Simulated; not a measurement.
# SnH (built on the sites of a database entry of ZrH): phonon inputs changed, part 2 of 2

Which inputs matter for the phonons of SnH (built on the sites of a database entry of ZrH), and which break the run?

DFT LDA, scalar-relativistic, plane waves, norm-conserving pseudopotentials.

So far, highest frequency on the path or at a solved wavevector (cm⁻¹): step 3 (phonons on a q mesh) 766.

The structure was built from a prototype and need not be the compound's stable phase.

## (5) Test: a typed displacement of 0.01 Å

The change under test: a typed displacement of 0.01 Å. A short step drowns in force noise and a long one picks up anharmonic terms. Against the base run the input also has finite displacements, to which this key belongs, in place of linear response, in the unit cell.

input.yaml reads:

```yaml
crystal:
  lattice:
    - [3.2044336889, 0.0, 0.0]
    - [0.0, 3.2044336889, 0.0]
    - [0.0, 0.0, 6.1531286746]
  atoms:
    - { symbol: Sn, position: [0.0, 0.5, 0.0] }
    - { symbol: Sn, position: [0.5, 0.0, 0.5] }
    - { symbol: H, position: [0.0, 0.0, 0.75] }
    - { symbol: H, position: [0.0, 0.0, 0.25] }
kpoints:
  mp_grid: { grid: [12, 12, 8] }
hamiltonian:
  xc: lda
  pseudopotentials: { kind: nc }
scf:
  occupations: { method: methfessel_paxton, width: 0.2 }
output:
  eigenvalues: true
phonons:
  method: fd
  supercell: [1, 1, 1]
  amplitude: 0.01
```

Run with:

```
dft run input.yaml --threads 8 --pin off --max-ram 14336MiB --backend cpu --events-out ev --progress --plain --runs-dir out
```

The log of the run:

```text
[...]
Crystal: 4 atoms, lattice volume = 63.183 Å³
Basis set: ecut = 1006.821291 eV, 4587 PW (Γ)
Bands: 19, of which v1, the nominal top of the filled ones, is band 15 counted from 1 (14 counted from 0)
Symmetry: 16 space group operations
k-points: 140 of 1152
[...]
SCF iter   1: F=—  HF=-4306.533591 eV  |F-HF|=—  |Δ(HF+E_count)|=         —  Δρ=3.63e-2  dr2=9.68e-1  ethr=3.10e-3  ⟨swp⟩=5.2  Hψ=11706  notcnv=0
[...]
SCF iter   9: F=-4306.191725 eV  HF=-4306.191725 eV  |F-HF|=3.09e-11  |Δ(HF+E_count)|=   1.17e-9  S|Δr|=    0.00e0  Δρ=4.15e-7  dr2=8.33e-11  ethr=3.33e-12  ⟨swp⟩=7.7  Hψ=14480  notcnv=0
SCF 1 converged in 9 iterations: F = -4306.191725 eV  dr2 = 8.33e-11
Symmetry: 4 space group operations
k-points: 245 of 1152 (time reversal used)
[...]
SCF iter   1: F=—  HF=-4306.191623 eV  |F-HF|=—  |Δ(HF+E_count)|=         —  Δρ=4.16e-4  dr2=9.00e-5  ethr=1.60e-7  ⟨swp⟩=2.1  Hψ=22914  notcnv=0  defer=9
eigensolver tolerance schedule calibrated: the retry pair's looser diagonalisation under-reported the residual by θ = 0.47 (0.11/decade); ethr = c·dr2/N_el runs at the constant in force after the calibration composes with the one it found (an armed cap, an earlier calibration), c = 8.5e-2
[...]
SCF iter   2: F=—  HF=-4306.191600 eV  |F-HF|=—  |Δ(HF+E_count)|=   2.24e-5  S|Δr|=    0.00e0  Δρ=2.56e-4  dr2=3.72e-5  ethr=1.60e-7  ⟨swp⟩=1.0  Hψ=4619  notcnv=0  defer=9
[...]
SCF iter   7: F=-4306.191706 eV  HF=-4306.191706 eV  |F-HF|=1.82e-12  |Δ(HF+E_count)|=  8.19e-12  S|Δr|=    0.00e0  Δρ=9.16e-8  dr2=6.34e-12  ethr=1.00e-12  ⟨swp⟩=4.0  Hψ=14296  notcnv=0
SCF 2 converged in 7 iterations: F = -4306.191706 eV  dr2 = 6.34e-12
Symmetry: 2 space group operations
k-points: 320 of 1152 (time reversal used)
[...]
SCF iter   6: F=-4306.191700 eV  HF=-4306.191700 eV  |F-HF|=5.46e-12  |Δ(HF+E_count)|=  2.00e-11  S|Δr|=    0.00e0  Δρ=3.15e-7  dr2=5.69e-11  ethr=1.00e-12  ⟨swp⟩=5.4  Hψ=26019  notcnv=0
SCF 3 converged in 6 iterations: F = -4306.191700 eV  dr2 = 5.69e-11
Symmetry: 1 space group operations
k-points: 580 of 1152 (time reversal used)
[...]
SCF iter   7: F=-4306.191671 eV  HF=-4306.191671 eV  |F-HF|=9.09e-12  |Δ(HF+E_count)|=  2.36e-11  S|Δr|=    0.00e0  Δρ=9.95e-8  dr2=1.56e-11  ethr=1.00e-12  ⟨swp⟩=5.0  Hψ=41630  notcnv=0
SCF 4 converged in 7 iterations: F = -4306.191671 eV  dr2 = 1.56e-11
SCF converged after 9 iterations
[...]
Free energy (F): -4306.191725 eV
[...]
Internal energy: -4306.192801 eV  (E = F + TS)
E sigma→0 (E₀):  -4306.191994 eV
Entropy (-TS):   0.001076 eV (0.269 meV/atom)
Fermi energy:    9.722161 eV
[...]
--- Band table (eV; the first three rows and the last of 140) ---
  k-point 0: bands = [... 11 lower, 1.4735, 2.3186, 11.0792, 13.1863, 13.1863, 13.3545, 14.6511, 15.9182]
  k-point 1: bands = [... 11 lower, 0.8662, 3.0438, 10.6181, 13.2518, 13.2518, 13.3641, 14.5675, 15.7218]
  k-point 2: bands = [... 11 lower, 0.0854, 4.1759, 9.5150, 13.4396, 13.4461, 13.4461, 14.3544, 15.2586]
  k-point 139: bands = [... 11 lower, 4.2930, 5.2505, 5.2505, 8.0426, 8.0426, 10.0460, 10.0460, 12.7078]
--- Phonons: 3 displaced members + reference (amplitude 0.01 Å, Σ member SCF iterations 20) ---
  symmetry images taken by strict's conditions (phonons.symmetry_images: auto; settled by no image being taken that strict refuses)
  ASR residual: 5.004e-4 → 0.000e0 eV/Å²; symmetrization residual: 1.945e-4 eV/Å²
  largest component of a force at the reference: 4.3e-18 eV/Å
  ASR residual per site (eV/Å²): 5.00e-4 5.00e-4 2.37e-4 2.37e-4
[...]
```

Wall time 30 s (8 threads of AMD EPYC 7R43, shared host); peak memory 1.9 GiB.

Numbers from this step:

```
sum-rule residual before enforcement                    : 5.00e-4 eV/Å²
highest optical mode at the zone centre (no LO-TO term) : 502.8 cm⁻¹
lowest optical zone-centre mode                         : -21.64 cm⁻¹
```

Patterns of degenerate modes are one choice out of their space. Modes at Γ, with each element's share of the kinetic energy (negative means imaginary):

```
mode  frequency (cm⁻¹)  symmetry  Sn %  H %
   1             -21.6        Eu    93    7
   2             -21.6        Eu    93    7
   3               0.0  acoustic    99    1
   4               0.0  acoustic    99    1
   5               0.0  acoustic    99    1
   6             109.7        Eu     8   92
   7             109.7        Eu     8   92
   8             115.0       B2u   100    0
   9             232.3       A2u     1   99
  10             379.1       B1g     0  100
  11             502.8        Eg     0  100
  12             502.8        Eg     0  100
```

With finite displacements and a typed displacement of 0.01 Å in place of linear response, the modes at Γ move by up to 0.4 cm⁻¹.

## (6) Outcome

```yaml
highest_optical_mode_at_the_zone_centre_no_lo_to_term_base: 503 cm⁻¹
lowest_optical_zone_centre_mode_base: -21.8 cm⁻¹
highest_optical_mode_at_the_zone_centre_no_lo_to_term_a_typed_displacement_of_0p01_a: 503 cm⁻¹
lowest_optical_zone_centre_mode_a_typed_displacement_of_0p01_a: -21.6 cm⁻¹
```

**Reading.** With finite displacements in a 5×5×3 supercell the run was refused at the start: a supercell that doesn't divide the k mesh. With finite displacements and a typed displacement of 0.01 Å in place of linear response, the modes at Γ move by up to 0.4 cm⁻¹. The base run itself has imaginary modes: it ran to its end, but the structure is not a minimum. The q mesh stands for a supercell only 6.4 Å across, so branches between the solved wavevectors are rough. With no gap, or one that is small against the smearing, the frequencies hang on the k mesh and the smearing, most of all near Kohn anomalies. Spin-orbit coupling is left out, which can matter for the heavy elements here. The starting cell was built on a prototype and not taken from a measurement, so the phase need not exist. These are harmonic frequencies at zero temperature: anharmonic shifts, linewidths and thermal expansion are left out.

[Logs are printed without paths, hosts, clocks, repeated set-up lines and the standing remarks that a program may print on its own settings, such as how far it seeks lower states.]

[Hosts, paths, dates, database ids (printed as entryN), source tags and the programs' standing remarks are cut or masked in the printed files.]
